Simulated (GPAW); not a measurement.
# Nb2CCl2 MXene monolayer: simulated STM images

Aim: Tersoff-Hamann images of Nb2CCl2 MXene monolayer at several biases.

Program: GPAW 26.7.0. Level of theory: GPAW, PAW setups; layer in a repeated cell with vacuum, relaxation of atoms and in-plane cell, in the first sound run; inputs show where later runs differ. Results are calculated unless marked as measured.

### Step 1. The starting structure

The cell holds 5 atoms: 2 Cl, 2 Nb and 1 C. Cell: a = 3.151 Å, b = 3.151 Å, c = 23.905 Å, α = 90.0°, β = 90.0°, γ = 120.0°. Vacuum lies along c.

### Step 2. Relaxing the atoms

Forces are removed first; all later runs use this geometry.

run.py

```python
import json
import numpy as np
from ase import Atoms
from ase.filters import FrechetCellFilter
from ase.optimize import BFGS
from gpaw import GPAW, PW

slab = Atoms(
    ['Cl', 'Nb', 'C', 'Nb', 'Cl'],
    positions=[
        [-0.00000, 1.81899, 9.00000],
        [1.57529, 0.90949, 10.70918],
        [0.00000, 0.00000, 11.95232],
        [-0.00000, 1.81899, 13.19545],
        [1.57529, 0.90949, 14.90463]],
    cell=[[3.15058, 0.0, 0.0], [-1.57529, 2.72848, 0.0], [0.0, 0.0, 23.9046]],
    pbc=[True, True, True])

slab.calc = GPAW(mode=PW(600), xc='PBE', kpts={'size': (12, 12, 1), 'gamma': True},
                 occupations={'name': 'fermi-dirac', 'width': 0.05}, nbands='160%',
                 convergence={'density': 1e-05}, maxiter=200,
                 symmetry={'tolerance': 1e-3}, txt='slab.txt')
result = {}
# The in-plane cell is free; stress needs a cell that repeats along all three vectors
path = []
opt = BFGS(FrechetCellFilter(slab, mask=[1, 1, 0, 0, 0, 1]), maxstep=0.2)
opt.attach(lambda: path.append((slab.get_potential_energy(), slab.positions.tolist(), slab.get_forces().tolist())))
result['relaxed'] = bool(opt.run(fmax=0.02, steps=45))
result['path'] = path
result['cell'] = slab.cell.tolist()
print('in-plane lattice', slab.cell.cellpar().round(4)[[0, 1, 5]])
energy = slab.get_potential_energy()
fermi = slab.calc.get_fermi_level()
v = slab.calc.get_electrostatic_potential().mean((0, 1)) - fermi
n = slab.calc.get_pseudo_density().mean((0, 1))
L = slab.cell[2, 2]
z = np.arange(len(v)) * L / len(v)
low, high = slab.positions[:, 2].min(), slab.positions[:, 2].max()
below, above = np.interp([low - 6.8, high + 6.8], z, v)
slopes = [np.interp(x, z, np.gradient(v, z)) for x in (low - 6.8, high + 6.8)]
eps = np.array([[slab.calc.get_eigenvalues(k, s) for k in range(len(slab.calc.get_ibz_k_points()))]
                for s in range(slab.calc.get_number_of_spins())]) - fermi
top, bottom = eps[eps < 0].max(), eps[eps > 0].min()
dipole = slab.get_dipole_moment()[2]
print(f'energy {energy:.4f} eV, Fermi level {fermi:.4f} eV, dipole {dipole:.5f} e A')
print(f'potential 6.8 A off the faces, from the Fermi level: lower {below:.4f} eV, upper {above:.4f} eV')
print(f'slope of the potential there: lower {slopes[0]:.5f}, upper {slopes[1]:.5f} eV/A')
print(f'nearest levels on the mesh: {top:.4f} and {bottom:.4f} eV')
print('magnetic moment', round(slab.get_magnetic_moment(), 3))
result.update(energy=energy, fermi=fermi, dipole=dipole, below=below, above=above, slopes=slopes, edges=[top, bottom],
              z=z.tolist(), v=v.tolist(), n=n.tolist(), positions=slab.positions.tolist(),
              forces=slab.get_forces(apply_constraint=False).tolist(), moments=slab.get_magnetic_moments().tolist())
json.dump(result, open('result.json', 'w'))
```

On the command line:

```console
> OMP_NUM_THREADS=1 OPENBLAS_NUM_THREADS=1 python run.py
```

The log of the run:

```text
Step          Energy          fmax
BFGS:    0      -37.805295        3.506903
BFGS:    1      -38.212837        2.271495
BFGS:    2      -38.422601        1.469116
BFGS:    3      -38.491757        0.953805
BFGS:    4      -38.544934        0.708547
BFGS:    5      -38.619413        0.647682
BFGS:    6      -38.647820        0.506078
BFGS:    7      -38.663123        0.404309
BFGS:    8      -38.676635        0.390790
BFGS:    9      -38.690910        0.269704
BFGS:   10      -38.698055        0.193952
BFGS:   11      -38.699557        0.070389
BFGS:   12      -38.699690        0.004083
in-plane lattice [  3.3226   3.3226 120.    ]
energy -38.6939 eV, Fermi level 0.7102 eV, dipole 0.00057 e A
potential 6.8 A off the faces, from the Fermi level: lower 4.1492 eV, upper 4.1473 eV
slope of the potential there: lower 0.00040, upper 0.00043 eV/A
nearest levels on the mesh: -0.1587 and 0.0274 eV
magnetic moment 0.0
```

It took 17 min on 1 thread of Arm Neoverse V2, shared host; peak memory 0.51 GiB.

This step gave:

```yaml
dipole_along_the_normal: 5.69e-4 e·Å
levels_nearest_the_fermi_level_on_the_mesh: -0.1587, 0.02735 eV from the Fermi level
```

The electrostatic potential energy of an electron (without an applied field's), less the Fermi level, planar mean oscillates, so the rows of the table below give means over windows of 1.79 Å about each position, cut where the curve ends. Its maxima inside the range that stand out by 2 % of the span (Å: eV): 9.8: -4.03, 11.6: -10.7, 12.3: -10.7, 14.1: -4.03. Its minima: 9.0: -17.9, 10.8: -21.2, 12.0: -13.1, 13.1: -21.2, 14.9: -17.9.

Table of electrostatic potential energy of an electron (without an applied field's), less the Fermi level, planar mean by z; means over each step:

| z (Å) | electrostatic potential energy of an electron (without an applied field's), less the Fermi level, planar mean (eV) |
| --- | --- |
| 0.90 | 4.15 |
| 2.69 | 4.15 |
| 4.47 | 4.15 |
| 6.27 | 4.14 |
| 8.05 | -0.129 |
| 9.84 | -10.8 |
| 11.63 | -14.2 |
| 13.43 | -12.5 |
| 15.21 | -6.39 |
| 17.00 | 4.05 |
| 18.79 | 4.15 |
| 20.59 | 4.15 |
| 22.38 | 4.15 |

The pseudo valence density, planar mean oscillates, so the rows of the table below give means over windows of 1.54 Å about each position, cut where the curve ends. Its maxima inside the range that stand out by 2 % of the span (Å: e/Å³): 9.4: 0.525, 10.9: 1.29, 13.0: 1.29, 14.5: 0.525. Its minima: 10.1: 0.327, 12.0: 0.600, 13.8: 0.327.

Pseudo valence density, planar mean against z; means over each step:

| z (Å) | pseudo valence density, planar mean (e/Å³) |
| --- | --- |
| 5.39 | 3.3e-5 |
| 6.93 | 0.00529 |
| 8.47 | 0.289 |
| 10.01 | 0.546 |
| 11.55 | 0.801 |
| 13.09 | 0.831 |
| 14.63 | 0.440 |
| 16.17 | 0.0766 |
| 17.71 | 4.4e-4 |
| 19.25 | 3.5e-6 |

The relaxation lowered the energy of the cell by 0.902 eV (energies extrapolated to zero smearing; the optimiser's log prints free energies). The largest force left on a free atom is 0.0041 eV/Å.

### Step 3. Plane waves, PBE

With the geometry fixed, the planar mean of the potential gives the vacuum level on each side.

This step: GPAW, PAW setups; slab in vacuum (GPAW 26.7.0).

The cell differs from the one that the last finished run ended in (c 23.905 → 23.739 Å).

run.py

```python
import json
import numpy as np
from ase import Atoms
from ase.dft.stm import STM
from gpaw import GPAW, PW

slab = Atoms(
    ['Cl', 'Nb', 'C', 'Nb', 'Cl'],
    positions=[
        [0.00000, 1.91831, 9.00000],
        [1.66131, 0.95915, 10.79493],
        [-0.00000, -0.00000, 11.86957],
        [-0.00000, 1.91831, 12.94421],
        [1.66131, 0.95915, 14.73914]],
    cell=[[3.32261, -0.0, 0.0], [-1.66131, 2.87747, 0.0], [0.0, 0.0, 23.7391]],
    pbc=[True, True, False])

slab.calc = GPAW(mode=PW(500), xc='PBE', kpts={'size': (12, 12, 1), 'gamma': True},
                 occupations={'name': 'fermi-dirac', 'width': 0.05}, nbands='160%',
                 convergence={'density': 1e-05}, maxiter=200,
                 poissonsolver={'dipolelayer': 'xy'},
                 symmetry={'tolerance': 1e-3}, txt='slab.txt')
result = {}
energy = slab.get_potential_energy()
fermi = slab.calc.get_fermi_level()
v = slab.calc.get_electrostatic_potential().mean((0, 1)) - fermi
n = slab.calc.get_pseudo_density().mean((0, 1))
L = slab.cell[2, 2]
z = np.arange(len(v)) * L / len(v)
low, high = slab.positions[:, 2].min(), slab.positions[:, 2].max()
below, above = np.interp([low - 6.8, high + 6.8], z, v)
slopes = [np.interp(x, z, np.gradient(v, z)) for x in (low - 6.8, high + 6.8)]
eps = np.array([[slab.calc.get_eigenvalues(k, s) for k in range(len(slab.calc.get_ibz_k_points()))]
                for s in range(slab.calc.get_number_of_spins())]) - fermi
top, bottom = eps[eps < 0].max(), eps[eps > 0].min()
dipole = slab.get_dipole_moment()[2]
print(f'energy {energy:.4f} eV, Fermi level {fermi:.4f} eV, dipole {dipole:.5f} e A')
print(f'potential 6.8 A off the faces, from the Fermi level: lower {below:.4f} eV, upper {above:.4f} eV')
print(f'slope of the potential there: lower {slopes[0]:.5f}, upper {slopes[1]:.5f} eV/A')
print(f'nearest levels on the mesh: {top:.4f} and {bottom:.4f} eV')
print('magnetic moment', round(slab.get_magnetic_moment(), 3))
result.update(energy=energy, fermi=fermi, dipole=dipole, below=below, above=above, slopes=slopes, edges=[top, bottom],
              z=z.tolist(), v=v.tolist(), n=n.tolist(), positions=slab.positions.tolist(),
              forces=slab.get_forces(apply_constraint=False).tolist(), moments=slab.get_magnetic_moments().tolist())

# Images need the states of the whole zone, up to time reversal
slab.calc = slab.calc.fixed_density(symmetry={'point_group': False}, txt='states.txt', nbands='280%',
                                    convergence={'bands': 'CBM+2.3'})
stm = STM(slab)
result['stm'] = []
for bias in [-1.5, 2.0]:
    height = high + 3.0
    current = stm.get_averaged_current(bias, height)
    x, y, h = stm.scan(bias, current)
    i, f = divmod(height / L * stm.ldos.shape[2], 1)
    I = abs((1 - f) * stm.ldos[:, :, int(i)] + f * stm.ldos[:, :, int(i) + 1])
    print(f'bias {bias} V: mean current at 3.0 A {current:.4e}, corrugation {np.ptp(h):.4f} A')
    result['stm'].append(dict(bias=bias, current=current, h=(h - high).tolist(), I=I.tolist()))
json.dump(result, open('result.json', 'w'))
```

The log of the run:

```text
energy -38.6637 eV, Fermi level 0.7437 eV, dipole 0.00068 e A
potential 6.8 A off the faces, from the Fermi level: lower 4.1551 eV, upper 4.1424 eV
slope of the potential there: lower 0.00001, upper -0.00001 eV/A
nearest levels on the mesh: -0.1586 and 0.0273 eV
magnetic moment 0.0
bias -1.5 V: mean current at 3.0 A 1.0359e-05, corrugation 0.1773 A
bias 2.0 V: mean current at 3.0 A 9.7485e-05, corrugation 0.1256 A
```

Run time: 7 min. Hardware: 1 thread; peak memory 0.87 GiB.

Numbers from this step:

* dipole along the normal: 6.78e-4 e·Å
* levels nearest the Fermi level on the mesh: -0.1586, 0.02729 eV from the Fermi level
* upper work function: 4.142 eV
* lower work function: 4.155 eV
* corrugation -1.5: 0.1773 Å
* corrugation 2: 0.1256 Å

Electrostatic potential energy of an electron (without an applied field's), less the Fermi level, planar mean against z:

| z (Å) | electrostatic potential energy of an electron (without an applied field's), less the Fermi level, planar mean (eV) |
| --- | --- |
| 0.0 | 4.15 |
| 0.5 | 4.16 |
| 1.0 | 4.16 |
| 1.5 | 4.16 |
| 2.0 | 4.16 |
| 2.5 | 4.16 |
| 3.0 | 4.16 |
| 3.5 | 4.16 |
| 4.0 | 4.16 |
| 4.5 | 4.16 |
| 5.0 | 4.15 |
| 5.5 | 4.15 |
| 6.0 | 4.15 |
| 6.5 | 4.14 |
| 7.0 | 4.10 |
| 7.5 | 3.87 |
| 8.0 | 2.59 |
| 8.5 | -4.15 |
| 9.0 | -17.9 |
| 9.5 | -6.42 |
| 10.0 | -5.60 |
| 10.5 | -16.9 |
| 11.0 | -19.2 |
| 11.5 | -10.8 |
| 12.0 | -12.3 |
| 12.5 | -14.0 |
| 13.0 | -21.1 |
| 13.5 | -10.1 |
| 14.0 | -4.10 |
| 14.5 | -13.5 |
| 15.0 | -11.8 |
| 15.5 | 0.612 |
| 16.0 | 3.50 |
| 16.5 | 4.02 |
| 17.0 | 4.12 |
| 17.5 | 4.14 |
| 18.0 | 4.14 |
| 18.5 | 4.14 |
| 19.0 | 4.14 |
| 19.5 | 4.14 |
| 20.0 | 4.14 |
| 20.5 | 4.14 |
| 21.0 | 4.14 |
| 21.5 | 4.14 |
| 22.0 | 4.14 |
| 22.5 | 4.14 |
| 23.0 | 4.14 |
| 23.5 | 4.14 |

The pseudo valence density, planar mean oscillates, so the rows of the table below give means over windows of 1.52 Å about each position, cut where the curve ends. Its maxima inside the range that stand out by 2 % of the span (Å: e/Å³): 9.3: 0.525, 10.8: 1.29, 12.9: 1.29, 14.4: 0.525. Its minima: 9.9: 0.319, 12.0: 0.601, 13.9: 0.319.

Pseudo valence density, planar mean against z; means over each step:

z (Å), pseudo valence density, planar mean (e/Å³) and a bar:
```
     5.32       0.00 
     6.84       0.01 
     8.36       0.28 ##########
     9.88       0.52 ##################
    11.40       0.82 #############################
    12.92       0.85 ##############################
    14.44       0.44 ###############
    15.96       0.11 ####
    17.48       0.00 
    19.00       0.00
```

Tip height over the top atom over a1 and a2. Sample bias -1.5 V, constant current at the mean current 3.0 Å over the top atom.

Ten even steps from '_' (2.90 Å) to '@' (3.08 Å):
```
====================================
========------::::::------==========
======--::::........::::--==========
++==--::::..______..::::--==++++++++
++==--::..________..::--==++++****++
++==--..__________..--==++****##****
++==::..________..::==++**########**
++==::..______..::==++####%%%%%%####
++==::........::==++##%%%%@@@@%%%%##
++==--::::::--==++##%%%%@@@@@@%%%%##
++==--::::--==++##%%%%@@@@@@@@%%%%##
++==------==++**##%%@@@@@@@@@@%%##**
++========++**##%%@@@@@@@@@@@@%%##**
++======++++**##%%@@@@@@@@@@%%##**++
========++**####%%%%%%%%%%%%####**++
========++****####%%%%%%####****++==
========++++****########****++++====
========++++++++++++++++++++++======
```
Columns: a1 from 0 to 0.944; rows upwards: a2 from 0 to 0.944.

Local density of states summed over the bias window over a1 and a2. Sample bias -1.5 V, constant height 3.0 Å over the top atom.

Values in units of 1e-5 arbitrary, 12 rows by 16 columns, each cell a mean:
```
1.0 1.0 1.0 1.0 1.0 1.0 1.0 1.0 1.0 1.0 1.0 1.0 1.0 1.0 1.0 1.0
1.0 1.0 1.0 1.0 0.9 0.9 0.9 0.9 0.9 0.9 1.0 1.0 1.0 1.0 1.0 1.0
1.0 1.0 1.0 0.9 0.9 0.9 0.9 0.9 0.9 0.9 1.0 1.0 1.0 1.0 1.0 1.0
1.0 1.0 0.9 0.9 0.9 0.9 0.9 0.9 0.9 0.9 1.0 1.0 1.1 1.1 1.1 1.1
1.0 1.0 0.9 0.9 0.9 0.9 0.9 0.9 1.0 1.0 1.1 1.1 1.1 1.2 1.1 1.1
1.0 1.0 0.9 0.9 0.9 0.9 0.9 1.0 1.0 1.1 1.2 1.2 1.2 1.2 1.2 1.1
1.0 1.0 0.9 0.9 0.9 1.0 1.0 1.1 1.1 1.2 1.2 1.3 1.3 1.2 1.2 1.1
1.0 1.0 1.0 1.0 1.0 1.0 1.1 1.1 1.2 1.2 1.3 1.3 1.3 1.2 1.2 1.1
1.0 1.0 1.0 1.0 1.0 1.1 1.1 1.2 1.2 1.3 1.3 1.3 1.2 1.2 1.1 1.1
1.0 1.0 1.0 1.0 1.0 1.1 1.1 1.2 1.2 1.2 1.2 1.2 1.2 1.1 1.1 1.0
1.0 1.0 1.0 1.0 1.0 1.1 1.1 1.1 1.1 1.1 1.1 1.1 1.1 1.1 1.0 1.0
1.0 1.0 1.0 1.0 1.0 1.0 1.1 1.1 1.1 1.1 1.1 1.0 1.0 1.0 1.0 1.0
```
Columns: a1 from 0 to 0.944; rows upwards: a2 from 0 to 0.944.

Tip height over the top atom over a1 and a2. Sample bias 2 V, constant current at the mean current 3.0 Å over the top atom.

Values in Å, 12 rows by 16 columns, each cell a mean:
```
2.96 2.96 2.97 2.97 2.98 2.98 2.99 2.99 2.99 2.99 2.98 2.98 2.97 2.97 2.96 2.96
2.97 2.97 2.97 2.97 2.97 2.97 2.97 2.97 2.97 2.97 2.97 2.97 2.97 2.97 2.97 2.97
2.98 2.98 2.97 2.96 2.96 2.95 2.95 2.95 2.96 2.97 2.97 2.98 2.98 2.99 2.99 2.99
3.00 2.98 2.97 2.96 2.95 2.95 2.95 2.95 2.96 2.98 2.99 3.00 3.01 3.01 3.01 3.00
3.01 2.99 2.97 2.96 2.95 2.95 2.95 2.97 2.99 3.00 3.02 3.03 3.03 3.03 3.03 3.02
3.01 2.99 2.97 2.96 2.96 2.96 2.97 2.99 3.01 3.03 3.04 3.05 3.05 3.05 3.04 3.03
3.01 2.99 2.97 2.97 2.97 2.98 2.99 3.01 3.04 3.05 3.06 3.06 3.06 3.06 3.05 3.03
3.00 2.98 2.97 2.97 2.98 2.99 3.01 3.03 3.05 3.06 3.07 3.07 3.06 3.05 3.04 3.02
2.99 2.97 2.97 2.97 2.99 3.00 3.02 3.04 3.05 3.06 3.07 3.06 3.05 3.04 3.03 3.01
2.97 2.97 2.97 2.97 2.99 3.01 3.03 3.04 3.05 3.06 3.06 3.05 3.04 3.03 3.01 2.99
2.96 2.96 2.96 2.97 2.99 3.01 3.02 3.03 3.04 3.04 3.03 3.03 3.01 3.00 2.98 2.97
2.95 2.96 2.96 2.97 2.99 3.00 3.01 3.02 3.02 3.02 3.01 3.00 2.99 2.98 2.97 2.96
```
Columns: a1 from 0 to 0.944; rows upwards: a2 from 0 to 0.944.

Local density of states summed over the bias window over a1 and a2. Sample bias 2 V, constant height 3.0 Å over the top atom.

Values in units of 1e-4 arbitrary, 12 rows by 16 columns, each cell a mean:
```
0.9 0.9 0.9 0.9 0.9 0.9 1.0 1.0 1.0 1.0 0.9 0.9 0.9 0.9 0.9 0.9
0.9 0.9 0.9 0.9 0.9 0.9 0.9 0.9 0.9 0.9 0.9 0.9 0.9 0.9 0.9 0.9
0.9 0.9 0.9 0.9 0.9 0.9 0.9 0.9 0.9 0.9 0.9 0.9 0.9 0.9 1.0 0.9
1.0 0.9 0.9 0.9 0.9 0.9 0.9 0.9 0.9 0.9 1.0 1.0 1.0 1.0 1.0 1.0
1.0 1.0 0.9 0.9 0.9 0.9 0.9 0.9 0.9 1.0 1.0 1.0 1.0 1.1 1.0 1.0
1.0 1.0 0.9 0.9 0.9 0.9 0.9 1.0 1.0 1.0 1.1 1.1 1.1 1.1 1.1 1.0
1.0 1.0 0.9 0.9 0.9 0.9 1.0 1.0 1.1 1.1 1.1 1.1 1.1 1.1 1.1 1.0
1.0 0.9 0.9 0.9 0.9 1.0 1.0 1.0 1.1 1.1 1.1 1.1 1.1 1.1 1.1 1.0
0.9 0.9 0.9 0.9 0.9 1.0 1.0 1.1 1.1 1.1 1.1 1.1 1.1 1.1 1.0 1.0
0.9 0.9 0.9 0.9 1.0 1.0 1.0 1.1 1.1 1.1 1.1 1.1 1.1 1.0 1.0 1.0
0.9 0.9 0.9 0.9 1.0 1.0 1.0 1.0 1.1 1.1 1.1 1.0 1.0 1.0 0.9 0.9
0.9 0.9 0.9 0.9 1.0 1.0 1.0 1.0 1.0 1.0 1.0 1.0 1.0 0.9 0.9 0.9
```
Columns: a1 from 0 to 0.944; rows upwards: a2 from 0 to 0.944.

The potential is flat to 8.1e-6 eV/Å where it is read, so the vacuum is wide enough.

### Step 4. Outcome

| Item | Value |
| --- | --- |
| work function, upper and lower face | 4.142 and 4.155 eV |
| dipole along the normal | 6.8e-4 e Å |
| corrugation at -1.5 V | 0.177 Å |
| corrugation at 2 V | 0.126 Å |

**Reading.** The corrugation at constant current is largest at -1.5 V, where the tip height varies by 0.18 Å over the cell. Negative sample bias images filled states, positive bias empty ones. The images are of Tersoff-Hamann type: an s-wave tip, no tip-sample forces, heights closer than in a microscope. The starting lattice was a guess from atomic radii; the relaxation moved it by 5 %. The small printed dipole stands for a step of -13 meV from the lower to the upper face, and the probes find -13 meV; values this small are near the numerical noise of both. The layer's cell and atoms come from the relaxation; spin-orbit coupling and temperature are left out.

[Logs are printed without paths, hosts, clocks, repeated set-up lines and the standing remarks that a program may print on its own settings, such as how far it seeks lower states.]

[Hosts, paths, dates, database ids (printed as entryN), source tags and the programs' standing remarks are cut or masked in the printed files.]
